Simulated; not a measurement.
# Interface layers in TaN/MgO/TaN, part 2 of 7

What does a monolayer at the interface do to tunnelling in TaN/MgO/TaN? Both electrodes are TaN rock salt(001); the barrier is MgO rock salt(001) (non-polar). In the first transport cell, after relaxation, the nearest pair of electrode and barrier is N–Mg at 2.09 Å, along the normal, at the lower face and N–Mg at 2.09 Å, along the normal, at the upper one. Added layers are forced onto the same net, whatever their own spacing. All share a net of side 3.065 Å, which strains the lower electrode by -1.9 % and the barrier by +2.0 %, against typed lattice constants near PBE's. The first steps treat the bulk electrodes alone.

PBE DFT, plane waves, PAW files (the session's first sound run).

So far: The structure; Layer spacing of the electrode.

**3. Relaxation, 24 atoms**

System of this step: TaN/MgO/TaN. The cell holds 24 atoms: 8 N, 8 Ta, 4 O and 4 Mg. Cell: a = 3.065 Å, b = 3.065 Å, c = 40.546 Å, α = 90.0°, β = 90.0°, γ = 90.0°. Vacuum lies along c.

Tunnelling depends exponentially on distance, so the interfaces are relaxed first. A short slab in vacuum serves: only the barrier and the layers next to it are taken over, and later cells can add or drop layers in the barrier's middle. The dipole correction removes the field that unlike faces would set up across the vacuum.

The input, input.yaml:

```yaml
crystal:
  lattice:
    - [3.065, 0.0, 0.0]
    - [0.0, 3.065, 0.0]
    - [0.0, 0.0, 40.5456216087]
  atoms:
    - { symbol: "N", position: [0.5, 0.5, 0.1973086041] }
    - { symbol: Ta, position: [0.0, 0.0, 0.1973086041] }
    - { symbol: "N", position: [0.0, 0.0, 0.252552606] }
    - { symbol: Ta, position: [0.5, 0.5, 0.252552606] }
    - { symbol: "N", position: [0.5, 0.5, 0.307796608] }
    - { symbol: Ta, position: [0.0, 0.0, 0.307796608] }
    - { symbol: "N", position: [0.0, 0.0, 0.36304061] }
    - { symbol: Ta, position: [0.5, 0.5, 0.36304061] }
    - { symbol: O, position: [0.5, 0.5, 0.422479827] }
    - { symbol: Mg, position: [0.0, 0.0, 0.422479827] }
    - { symbol: O, position: [0.0, 0.0, 0.4741599423] }
    - { symbol: Mg, position: [0.5, 0.5, 0.4741599423] }
    - { symbol: O, position: [0.5, 0.5, 0.5258400577] }
    - { symbol: Mg, position: [0.0, 0.0, 0.5258400577] }
    - { symbol: O, position: [0.0, 0.0, 0.577520173] }
    - { symbol: Mg, position: [0.5, 0.5, 0.577520173] }
    - { symbol: "N", position: [0.5, 0.5, 0.63695939] }
    - { symbol: Ta, position: [0.0, 0.0, 0.63695939] }
    - { symbol: "N", position: [0.0, 0.0, 0.692203392] }
    - { symbol: Ta, position: [0.5, 0.5, 0.692203392] }
    - { symbol: "N", position: [0.5, 0.5, 0.747447394] }
    - { symbol: Ta, position: [0.0, 0.0, 0.747447394] }
    - { symbol: "N", position: [0.0, 0.0, 0.8026913959] }
    - { symbol: Ta, position: [0.5, 0.5, 0.8026913959] }
kpoints:
  mp_grid: { grid: [8, 8, 1] }
scf:
  occupations: { method: fermi_dirac, width: 0.1 }
  max_iter: 150
hamiltonian:
  xc: pbe
efield:
  axis: 3
  dipole_correction: true
relax:
  f_tol: 0.04
  max_steps: 60
output:
  forces: true
```

Command:

```bash
$ dft run input.yaml --threads 4 --pin off --max-ram 12288MiB --backend cpu --events-out ev --progress --plain --runs-dir out
```

Numbers of over 12 decimals in the logs are rounded to 6 here.

The log of the run:

```text
[...]
Crystal: 24 atoms, lattice volume = 380.895 Å³
Basis set: ecut = 420 eV, 7455 PW (Γ), exchange–correlation on 48×48×576 points (8 copies of the dense FFT grid, shifted against one another)
Bands: 128, of which v1, the nominal top of the filled ones, is band 104 counted from 1 (103 counted from 0)
Symmetry: 8 space group operations
k-points: 15 of 64
[...]
SCF iter   1: F=—  HF=-92517.186011 eV  |F-HF|=—  |Δ(HF+E_count)|=         —  Δρ=6.10e-3  dr2=1.60e0  ethr=1.77e-3  p=0.000 e·Å  D=1.07e-13 V/Å  ΔV_dip=-0.00 eV  dr2_dipole=1.24e-7  V_vac-E_F(+/−)=3.63/3.63 eV  ⟨swp⟩=7.5  Hψ=8742  notcnv=0  defer=11
efield: sawtooth ramp at fractional position 0.9500 (placed from the atoms, in the widest stretch of the axis that holds none; the zero of the levels goes with the place), width 0.1000; the density the first Hamiltonian is built on has a dipole p = 0.000 e·Å; the dipole correction subtracts the counter field D = 1.07e-13 V/Å, which shifts the + side's vacuum level by -0.00 eV against the − side's; the planar-averaged density in the ramp window peaks in size at 2.0e-5 e/Å³
[...]
SCF iter   2: F=—  HF=-92517.093266 eV  |F-HF|=—  |Δ(HF+E_count)|=   9.27e-2  Δρ=2.67e-3  dr2=1.13e-1  ethr=7.71e-4  p=-0.000 e·Å  D=-4.32e-6 V/Å  ΔV_dip=0.00 eV  dr2_dipole=4.20e-7  V_vac-E_F(+/−)=3.77/3.77 eV  ⟨swp⟩=3.9  Hψ=2752  notcnv=0  defer=16
[...]
SCF iter   7: F=-92517.081640 eV  HF=-92517.081641 eV  |F-HF|=1.38e-6  |Δ(HF+E_count)|=   5.42e-6  Δρ=3.02e-5  dr2=7.38e-6  ethr=1.92e-8  p=0.000 e·Å  D=1.92e-7 V/Å  ΔV_dip=-0.00 eV  dr2_dipole=2.20e-11  V_vac-E_F(+/−)=3.87/3.87 eV  ⟨swp⟩=5.3  Hψ=6725  notcnv=0
WARN: efield: at this solve's end the planar-averaged density reaches 2.79e-5 e/Å³ inside the ramp window [0.9253, 0.0747] (bound 1e-5 e/Å³); the window's nearer edge stands 4.97 Å from this solve's nearest atom along the axis. Its work functions, free energy, forces, stress, dipole, levels and responses can be off, and this figure does not tell by how much. A short vacuum, a low `basis.ecutwfc` or `basis.ecutrho_ratio` and negative occupations (`scf.occupations.method`) can put density there. See the manual's quickstart, § The vacuum guard
SCF 1 converged in 7 iterations: F = -92517.081640 eV  dr2 = 7.38e-6
[...]
relax step   1: F+E_penalty+E_count = -92517.08163953 eV  Δ(F+E_penalty+E_count) = +0.000e0 eV  max|allowed force component| = 2.035e0 eV/Å  Δτ_max = 0.0000 Å  (7 SCF iters, dr2 threshold 4.00e-5 eV, accepted)
[...]
SCF iter   1: F=—  HF=-92519.101232 eV  |F-HF|=—  |Δ(HF+E_count)|=         —  Δρ=1.42e-2  dr2=3.29e0  ethr=1.53e-3  p=0.000 e·Å  D=1.92e-7 V/Å  ΔV_dip=-0.00 eV  dr2_dipole=1.27e-9  V_vac-E_F(+/−)=4.07/4.07 eV  ⟨swp⟩=1.3  Hψ=7649  notcnv=0  defer=9
efield: sawtooth ramp at fractional position 0.9500 (handed on by an earlier solve), width 0.1000; the density the first Hamiltonian is built on has a dipole p = 0.000 e·Å; the dipole correction subtracts the counter field D = 1.92e-7 V/Å, which shifts the + side's vacuum level by -0.00 eV against the − side's; the planar-averaged density in the ramp window peaks in size at 3.1e-5 e/Å³
[...]
SCF iter   2: F=—  HF=-92518.902036 eV  |F-HF|=—  |Δ(HF+E_count)|=   1.99e-1  Δρ=6.63e-3  dr2=3.75e-1  ethr=1.53e-3  p=0.000 e·Å  D=1.40e-6 V/Å  ΔV_dip=-0.00 eV  dr2_dipole=3.37e-10  V_vac-E_F(+/−)=3.37/3.37 eV  ⟨swp⟩=3.4  Hψ=3182  notcnv=0  defer=9
[...]
SCF iter   7: F=-92518.838536 eV  HF=-92518.838542 eV  |F-HF|=6.34e-6  |Δ(HF+E_count)|=   7.14e-6  Δρ=4.42e-5  dr2=2.03e-5  ethr=4.81e-8  p=-0.000 e·Å  D=-5.42e-8 V/Å  ΔV_dip=0.00 eV  dr2_dipole=5.13e-12  V_vac-E_F(+/−)=3.16/3.16 eV  ⟨swp⟩=3.3  Hψ=7406  notcnv=0
[...]
SCF 2 converged in 7 iterations: F = -92518.838536 eV  dr2 = 2.03e-5
relax step   2: F+E_penalty+E_count = -92518.83853575 eV  Δ(F+E_penalty+E_count) = -1.757e0 eV  max|allowed force component| = 1.084e0 eV/Å  Δτ_max = 0.1922 Å  (7 SCF iters, dr2 threshold 1.00e-4 eV, accepted)
[...]
SCF iter   6: F=-92518.262378 eV  HF=-92518.262370 eV  |F-HF|=7.88e-6  |Δ(HF+E_count)|=   8.89e-6  Δρ=9.25e-5  dr2=1.89e-5  ethr=3.53e-8  p=-0.000 e·Å  D=-1.18e-7 V/Å  ΔV_dip=0.00 eV  dr2_dipole=1.26e-9  V_vac-E_F(+/−)=3.60/3.60 eV  ⟨swp⟩=3.7  Hψ=8182  notcnv=0
SCF 3 converged in 6 iterations: F = -92518.262378 eV  dr2 = 1.89e-5
[...]
relax step   3: F+E_penalty+E_count = -92518.26237834 eV  Δ(F+E_penalty+E_count) = +5.762e-1 eV  max|allowed force component| = 3.415e0 eV/Å  Δτ_max = 0.1941 Å  (6 SCF iters, dr2 threshold 7.35e-5 eV, rejected (line search))
[...]
relax step   4: F+E_penalty+E_count = -92519.28170979 eV  Δ(F+E_penalty+E_count) = -4.432e-1 eV  max|allowed force component| = 6.461e-1 eV/Å  Δτ_max = 0.0945 Å  (9 SCF iters, accepted)
[...]
relax step   5: F+E_penalty+E_count = -92519.34909038 eV  Δ(F+E_penalty+E_count) = -6.738e-2 eV  max|allowed force component| = 5.083e-1 eV/Å  Δτ_max = 0.1000 Å  (6 SCF iters, dr2 threshold 1.00e-4 eV, accepted)
[...]
relax step   6: F+E_penalty+E_count = -92519.37485038 eV  Δ(F+E_penalty+E_count) = -2.576e-2 eV  max|allowed force component| = 9.022e-2 eV/Å  Δτ_max = 0.0499 Å  (5 SCF iters, dr2 threshold 9.18e-5 eV, accepted)
SCF iter   1: F=—  HF=-92519.376473 eV  |F-HF|=—  |Δ(HF+E_count)|=         —  Δρ=8.11e-4  dr2=9.68e-3  ethr=4.42e-5  p=0.000 e·Å  D=1.40e-7 V/Å  ΔV_dip=-0.00 eV  dr2_dipole=6.68e-13  V_vac-E_F(+/−)=3.00/3.00 eV  ⟨swp⟩=2.1  Hψ=3181  notcnv=0  defer=59
[...]
SCF iter   6: F=-92519.376234 eV  HF=-92519.376234 eV  |F-HF|=1.21e-7  |Δ(HF+E_count)|=   2.02e-7  Δρ=5.14e-6  dr2=5.91e-8  ethr=4.81e-11  p=0.000 e·Å  D=9.66e-9 V/Å  ΔV_dip=-0.00 eV  dr2_dipole=1.22e-11  V_vac-E_F(+/−)=3.02/3.02 eV  ⟨swp⟩=6.1  Hψ=7916  notcnv=0
SCF 7 converged in 6 iterations: F = -92519.376234 eV  dr2 = 5.91e-8
relax step   7: F+E_penalty+E_count = -92519.37623366 eV  Δ(F+E_penalty+E_count) = -1.383e-3 eV  max|allowed force component| = 1.314e-2 eV/Å  Δτ_max = 0.0116 Å  (6 SCF iters, accepted)
SCF converged after 6 iterations
Free energy (F): -92519.376234 eV
[...]
Internal energy: -92519.211985 eV  (E = F + TS)
E sigma→0 (E₀):  -92519.294109 eV
Entropy (-TS):   -0.164249 eV (-6.844 meV/atom)
Fermi energy:    10.905676 eV
Dipole field:    D = -0.000003 V/Å  (p = -0.000007 e·Å, saw-weighted, corrected)
Work function:   Φ+ = 3.0214 eV   Φ− = 3.0213 eV
Levels:          The Fermi level and band energies are counted from a zero that moves with the ramp; work functions are not
[...]
--- Forces (eV/Å), atoms counted from 1 ---
  atom   1  N      0.00000000     0.00000000     0.00176953
  atom   2  Ta     0.00000000     0.00000000     0.00712045
  atom   3  N     -0.00000000     0.00000000    -0.00272419
  atom   4  Ta     0.00000000     0.00000000    -0.00074622
  atom   5  N      0.00000000     0.00000000     0.00134844
  atom   6  Ta    -0.00000000     0.00000000     0.00921510
  atom   7  N      0.00000000     0.00000000     0.00593080
  atom   8  Ta     0.00000000     0.00000000    -0.01313879
  atom   9  O      0.00000000     0.00000000     0.01068963
  atom  10  Mg     0.00000000     0.00000000     0.00169124
  atom  11  O     -0.00000000     0.00000000     0.00812259
  atom  12  Mg     0.00000000     0.00000000    -0.01255252
  atom  13  O      0.00000000     0.00000000    -0.00812134
  atom  14  Mg     0.00000000     0.00000000     0.01255217
  atom  15  O     -0.00000000     0.00000000    -0.01069040
  atom  16  Mg    -0.00000000     0.00000000    -0.00169122
  atom  17  N     -0.00000000     0.00000000    -0.00593044
  atom  18  Ta    -0.00000000     0.00000000     0.01313940
  atom  19  N      0.00000000     0.00000000    -0.00135431
  atom  20  Ta     0.00000000     0.00000000    -0.00921539
  atom  21  N     -0.00000000     0.00000000     0.00272732
  atom  22  Ta    -0.00000000     0.00000000     0.00074785
  atom  23  N      0.00000000     0.00000000    -0.00176778
  atom  24  Ta     0.00000000     0.00000000    -0.00712267
  max |Σ_I F_I| component: 7.60e-7 eV/Å
--- Relaxed structure (7 steps of the walk, 6 accepted, 0 SCFs on fresh bases) ---
  F+E_penalty+E_count = -92519.37623366 eV   max|allowed force component| = 1.314e-2 eV/Å
  atoms:
    - { symbol: N, position: [0.5, 0.5, 0.193785] }
    - { symbol: Ta, position: [0, 0.0, 0.203536] }
    - { symbol: N, position: [0, 0.0, 0.257390] }
    - { symbol: Ta, position: [0.5, 0.5, 0.251270] }
    - { symbol: N, position: [0.5, 0.5, 0.307383] }
    - { symbol: Ta, position: [0, 0.0, 0.315485] }
    - { symbol: N, position: [0, 0.0, 0.370600] }
    - { symbol: Ta, position: [0.5, 0.5, 0.363554] }
    - { symbol: O, position: [0.5, 0.5, 0.421840] }
    - { symbol: Mg, position: [0, 0.0, 0.422268] }
    - { symbol: O, position: [0, 0.0, 0.474078] }
    - { symbol: Mg, position: [0.5, 0.5, 0.474012] }
    - { symbol: O, position: [0.5, 0.5, 0.525922] }
    - { symbol: Mg, position: [0, 0.0, 0.525988] }
    - { symbol: O, position: [0, 0.0, 0.578160] }
    - { symbol: Mg, position: [0.5, 0.5, 0.577732] }
    - { symbol: N, position: [0.5, 0.5, 0.629400] }
    - { symbol: Ta, position: [0, 0.0, 0.636446] }
    - { symbol: N, position: [0, 0.0, 0.692617] }
    - { symbol: Ta, position: [0.5, 0.5, 0.684515] }
    - { symbol: N, position: [0.5, 0.5, 0.742610] }
    - { symbol: Ta, position: [0, 0.0, 0.748730] }
    - { symbol: N, position: [0, 0.0, 0.806215] }
    - { symbol: Ta, position: [0.5, 0.5, 0.796464] }
```

It took 2.2 min on 4 threads of Arm Neoverse V1, shared host; peak memory 1.5 GiB; 8.7 min of CPU time.

Step by step:

```csv
step,energy less that of the first step (eV),largest force component (eV/Å)
1,0.0000,2.0352
2,-1.7569,1.0841
3,-1.1807,3.4151
4,-2.2001,0.6461
5,-2.2674,0.5083
6,-2.2932,0.0902
7,-2.2946,0.0131
```

Relaxation step 3 was tried and not accepted.

Forces are held to the 8 operations that the run works with; a distortion that breaks them can't arise in this run.

The atoms that moved most (Å):

| atom | dx | dy | dz | length |
| --- | --- | --- | --- | --- |
| Ta6 | 0.000 | 0.000 | 0.312 | 0.312 |
| Ta20 | 0.000 | 0.000 | -0.312 | 0.312 |
| N17 | 0.000 | 0.000 | -0.307 | 0.307 |
| N7 | 0.000 | 0.000 | 0.307 | 0.307 |
| Ta24 | 0.000 | 0.000 | -0.253 | 0.253 |
| Ta2 | 0.000 | 0.000 | 0.253 | 0.253 |
| N21 | 0.000 | 0.000 | -0.196 | 0.196 |
| N3 | 0.000 | 0.000 | 0.196 | 0.196 |

This step gave:

```yaml
free_energy: -92519.3762 eV
fermi_energy: 10.91 eV
```

The largest force component on a free atom ends at 0.013 eV/Å. At one or more of this run's solves the program warned of density in the dipole ramp over its bound, where dipole, forces and levels can be off.

(Part 2 of 7 ends here.)

[Logs are printed without paths, hosts, clocks, repeated set-up lines and the standing remarks that a program may print on its own settings, such as how far it seeks lower states.]

[Hosts, paths, dates, database ids (printed as entryN), source tags and the programs' standing remarks are cut or masked in the printed files.]
